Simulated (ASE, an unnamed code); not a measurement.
# What a run on AlP(110)/C(100) interface (210 atoms) costs, part 2 of 2

Aim: time one geometry of AlP(110)/C(100) interface (210 atoms) on more and more threads.

unnamed code; Kohn-Sham DFT, PBE, PAW (set soft_2), plane waves.

The cell: 24 Al, 24 P and 162 C. The host structure and its lattice constant were typed by rule, without a check against the phase diagram. Beside vacuum, support functions can miss their usual error bounds without a warning. The main run has no spin polarisation. Only the Γ point is sampled, in a cell whose shortest periodic width is 13 Å.

So far. Step 7 (Plane waves, 2 threads): On 2 threads the run takes 15.7 times as long as on 56, with the same forces.

**8. Support functions, all threads**

The same test is made in the other basis, again starting from the most threads.

This step: Kohn-Sham DFT, PBE, PAW (set soft_2), localised support functions (medium) (unnamed code).

Contents of input.yaml:

```yaml
crystal:
  lattice:
    - [12.8364, 0.0, 0.0]
    - [-2.40095, 13.26659, 0.0]
    - [0.0, 0.0, 22.29349]
  atoms:
    [... the 210 atom lines of step 2 ...]
kpoints:
  mp_grid: { grid: [1, 1, 1] }
hamiltonian:
  xc: pbe
scf:
  occupations: { method: fermi_dirac, width: 0.025 }
  eigensolver: { kind: { support_functions: { accuracy: medium } } }
  mixing: { beta: 0.2 }
  max_iter: 150
output:
  forces: true
```

Run with:

```
$ dft run input.yaml --threads 56 --pin off --max-ram 81920MiB --backend cpu --events-out ev --progress --plain --runs-dir out
```

Numbers of over 12 decimals in the logs are rounded to 6 here.

The program printed:

```text
Warning: scf.eigensolver.kind.support_functions: disabling space-group detection — the functions' gradient is summed over unrotated k-points, so no spatial operation reduces the k-mesh or symmetrises the density; time reversal is kept, so that k and −k are solved as one point where they differ and the mesh holds both, and exact exchange and, on two spinor components, a DFT+U term hold to it where the run has them: [...]
settings of this run that can trade accuracy for cost: scf.eigensolver.kind.support_functions [...]
[...]
Crystal: 210 atoms, lattice volume = 3796.476 Å³
Basis set: ecut = 420 eV, 74269 PW (Γ), exchange–correlation on 180×192×300 points (8 copies of the dense FFT grid, shifted against one another)
Bands: 504, of which v1, the nominal top of the filled ones, is band 420 counted from 1 (419 counted from 0)
Symmetry: 1 space group operations
k-points: 1
[...]
SCF iter   1: F=—  HF=-71490.084277 eV  |F-HF|=—  |Δ(HF+E_count)|=         —  Δρ=7.03e-2  dr2=8.02e2  ethr=1.00e-1
[...]
SCF iter  25: F=-71512.467957 eV  HF=-71512.467681 eV  |F-HF|=2.76e-4  |Δ(HF+E_count)|=   1.95e-4  Δρ=5.88e-6  dr2=3.62e-6  ethr=9.27e-10
SCF 1 converged in 25 iterations: F = -71512.495810 eV  dr2 = 3.62e-6
[...]
SCF converged after 25 iterations
Stability not checked: this state was not tested for a lower state beside it, because the mixer in use, unlike msr1, does not test its closes by its own steps (another_mixer; see scf.mixing.algorithm and scf.lower_state_search)
Free energy (F): -71512.495810 eV
[...]
Internal energy: -71512.394788 eV  (E = F + TS)
E sigma→0 (E₀):  -71512.445299 eV
Entropy (-TS):   -0.101023 eV (-0.481 meV/atom)
Fermi energy:    1.731674 eV
[...]
--- Forces (eV/Å), atoms counted from 1 ---
  atom   1  Al    -0.36265806    -1.29944989     1.39508015
  atom   2  P      0.31563991     0.99507781    -1.46920667
  atom   3  Al     0.20678727    -0.19496496     0.71212633
  atom   4  P      0.55220610     0.93983141    -0.61434405
  atom   5  Al     0.84498396     0.39279247     1.45259769
  atom   6  P     -1.28525346    -1.07534298    -0.11094560
  atom   7  Al    -0.60292263    -1.35038925     1.51271544
  atom   8  P     -0.18872106     0.68820122    -1.15416989
  atom   9  Al    -0.50796543    -0.15660218     0.15819978
  atom  10  P      0.37744377     0.44371878    -0.08407229
  atom  11  Al     0.54091701     0.06262277     0.17371942
  atom  12  P     -1.31217389     0.77842952     0.14137966
  atom  13  Al    -0.46409812    -1.27840806     1.69204055
  atom  14  P      0.02258569     0.72546116    -1.07565622
[...]
atom 209  C     -0.17418982    -0.25710816     3.14925239
  atom 210  C     -1.04011721     0.02530049    -1.98564814
  max |Σ_I F_I| component: 3.49e-3 eV/Å
--- Band table (eV) ---
[...]
guard bands above this table: 72 of the run's 504 bands (output.publish_guard_bands: true publishes all)
[...]
```

It took 59 s on 56 threads of Arm Neoverse N1, host not shared; peak memory 5.8 GiB; 45 min of CPU time.

The program notes that the band table was not solved further than the SCF left it and it switched symmetry off. Further notices: vacuum switching off with vacuum.

Numbers from this run:

- free energy: -71512.4958 eV
- free energy per atom: -340.5357 eV/atom
- SCF cycles: 25
- r.m.s. force component: 1.228 eV/Å
- longest force: 4.597 eV/Å
- Fermi energy: 1.732 eV
- levels partly filled by over 2 per cent: 4

The r.m.s. force component of 1.2 eV/Å sets the scale for the differences below.

**9. Support functions, 32 threads**

The same input is run on another number of threads.

input.yaml is that of step 8.

Run with:

```
$ dft run input.yaml --threads 32 --pin off --max-ram 81920MiB --backend cpu --events-out ev --progress --plain --runs-dir out
```

Wall time 85 s (32 threads); peak memory 5.6 GiB.

It converged in 25 SCF cycles; the log is left out.

On 32 threads the run takes 1.43 times as long as on 56, with the same forces.

**10. Support functions, 16 threads**

The same input is run on another number of threads.

input.yaml is that of step 9.

Run with:

```
$ dft run input.yaml --threads 16 --pin off --max-ram 81920MiB --backend cpu --events-out ev --progress --plain --runs-dir out
```

The job ended after 2.5 min (16 threads; peak memory 5.5 GiB; 39 min of CPU time).

It converged in 25 SCF cycles; the log is left out.

On 16 threads the run takes 2.54 times as long as on 56, with the same forces.

**11. Support functions, 8 threads**

The same input is run on another number of threads.

input.yaml is that of step 10.

Run with:

```
$ dft run input.yaml --threads 8 --pin off --max-ram 81920MiB --backend cpu --events-out ev --progress --plain --runs-dir out
```

Elapsed: 4.8 min, on 8 threads; peak memory 5.5 GiB.

It converged in 25 SCF cycles; the log is left out.

On 8 threads the run takes 4.83 times as long as on 56, with the same forces.

**12. Support functions, 4 threads**

The same input is run on another number of threads.

input.yaml is that of step 11.

Run with:

```
$ dft run input.yaml --threads 4 --pin off --max-ram 81920MiB --backend cpu --events-out ev --progress --plain --runs-dir out
```

Elapsed: 9.3 min, on 4 threads; peak memory 5.5 GiB.

It converged in 25 SCF cycles; the log is left out.

On 4 threads the run takes 9.41 times as long as on 56, with the same forces.

**13. Support functions, 2 threads**

The same input is run on another number of threads.

input.yaml is that of step 12.

Run with:

```
$ dft run input.yaml --threads 2 --pin off --max-ram 81920MiB --backend cpu --events-out ev --progress --plain --runs-dir out
```

The program printed:

```text
[...]
Crystal: 210 atoms, lattice volume = 3796.476 Å³
Basis set: ecut = 420 eV, 74269 PW (Γ), exchange–correlation on 180×192×300 points (8 copies of the dense FFT grid, shifted against one another)
Bands: 504, of which v1, the nominal top of the filled ones, is band 420 counted from 1 (419 counted from 0)
Symmetry: 1 space group operations
k-points: 1
[...]
SCF iter   1: F=—  HF=-71490.084277 eV  |F-HF|=—  |Δ(HF+E_count)|=         —  Δρ=7.03e-2  dr2=8.02e2  ethr=1.00e-1
[...]
SCF iter  24: F=—  HF=-71512.467486 eV  |F-HF|=—  |Δ(HF+E_count)|=   3.86e-4  Δρ=7.82e-6  dr2=7.78e-6  ethr=2.17e-9  κ⁻¹=2.8e-5(r=7)
SCF iter  25: F=-71512.467957 eV  HF=-71512.467681 eV  |F-HF|=2.76e-4  |Δ(HF+E_count)|=   1.95e-4  Δρ=5.88e-6  dr2=3.62e-6  ethr=9.27e-10
SCF 1 converged in 25 iterations: F = -71512.495810 eV  dr2 = 3.62e-6
[...]
SCF converged after 25 iterations
[...]
Free energy (F): -71512.495810 eV
[...]
Internal energy: -71512.394788 eV  (E = F + TS)
E sigma→0 (E₀):  -71512.445299 eV
Entropy (-TS):   -0.101023 eV (-0.481 meV/atom)
Fermi energy:    1.731674 eV
[...]
Σ components = -71512.495810   (vs F -71512.495810, Δ=0.00e0)
--- Forces (eV/Å), atoms counted from 1 ---
  atom   1  Al    -0.36265806    -1.29944989     1.39508015
  atom   2  P      0.31563991     0.99507781    -1.46920667
  atom   3  Al     0.20678727    -0.19496496     0.71212633
  atom   4  P      0.55220610     0.93983141    -0.61434405
[...]
atom 210  C     -1.04011721     0.02530049    -1.98564814
  max |Σ_I F_I| component: 3.49e-3 eV/Å
--- Band table (eV) ---
[...]
```

Run time: 18 min. Hardware: 2 threads; peak memory 5.5 GiB.

On 2 threads the run takes 18.5 times as long as on 56, with the same forces.

**14. Speed-up, plane waves**

On Arm Neoverse N1, host not shared:

| threads | wall time (s) | speed-up over 2 threads | efficiency (%) | CPU time (s) | memory (GiB) |
| --- | --- | --- | --- | --- | --- |
| 2 | 310 | 1 | 100 | 617 | 5.3 |
| 4 | 161 | 1.92 | 96 | 634 | 5.4 |
| 8 | 82.9 | 3.74 | 94 | 646 | 5.5 |
| 16 | 44.6 | 6.95 | 87 | 674 | 5.6 |
| 32 | 26.3 | 11.8 | 74 | 753 | 6.0 |
| 56 | 19.8 | 15.7 | 56 | 928 | 6.5 |

**15. Speed-up, support functions**

On Arm Neoverse N1, host not shared:

| threads | wall time (s) | speed-up over 2 threads | efficiency (%) | CPU time (s) | memory (GiB) |
| --- | --- | --- | --- | --- | --- |
| 2 | 1102 | 1 | 100 | 2196 | 5.5 |
| 4 | 560 | 1.97 | 98 | 2214 | 5.5 |
| 8 | 287 | 3.83 | 96 | 2251 | 5.5 |
| 16 | 151 | 7.28 | 91 | 2311 | 5.5 |
| 32 | 85.1 | 13.0 | 81 | 2466 | 5.6 |
| 56 | 59.5 | 18.5 | 66 | 2684 | 5.8 |

**16. Results**

```yaml
free_energy_per_atom: -340.5327 eV/atom
r_m_s_force_component: 1.228 eV/Å
wall_time_of_the_12_dft_runs: 48 min
```

With plane waves, 56 threads run 16 times as fast as 2, an efficiency of 56 %; a fit to Amdahl's form leaves about 7.9 s that more threads don't shorten. The forces don't change with the thread count. With support functions, 56 threads run 19 times as fast as 2, an efficiency of 66 %; a fit to Amdahl's form leaves about 18 s that more threads don't shorten. The forces don't change with the thread count.

Caveats: The geometry was built by rule, was displaced at random and isn't relaxed at this level: its force components are 1.2 eV/Å r.m.s.

[Logs are printed without paths, hosts, clocks, repeated set-up lines and the standing remarks that a program may print on its own settings, such as how far it seeks lower states.]

[Hosts, paths, dates, database ids (printed as entryN), source tags and the programs' standing remarks are cut or masked in the printed files.]
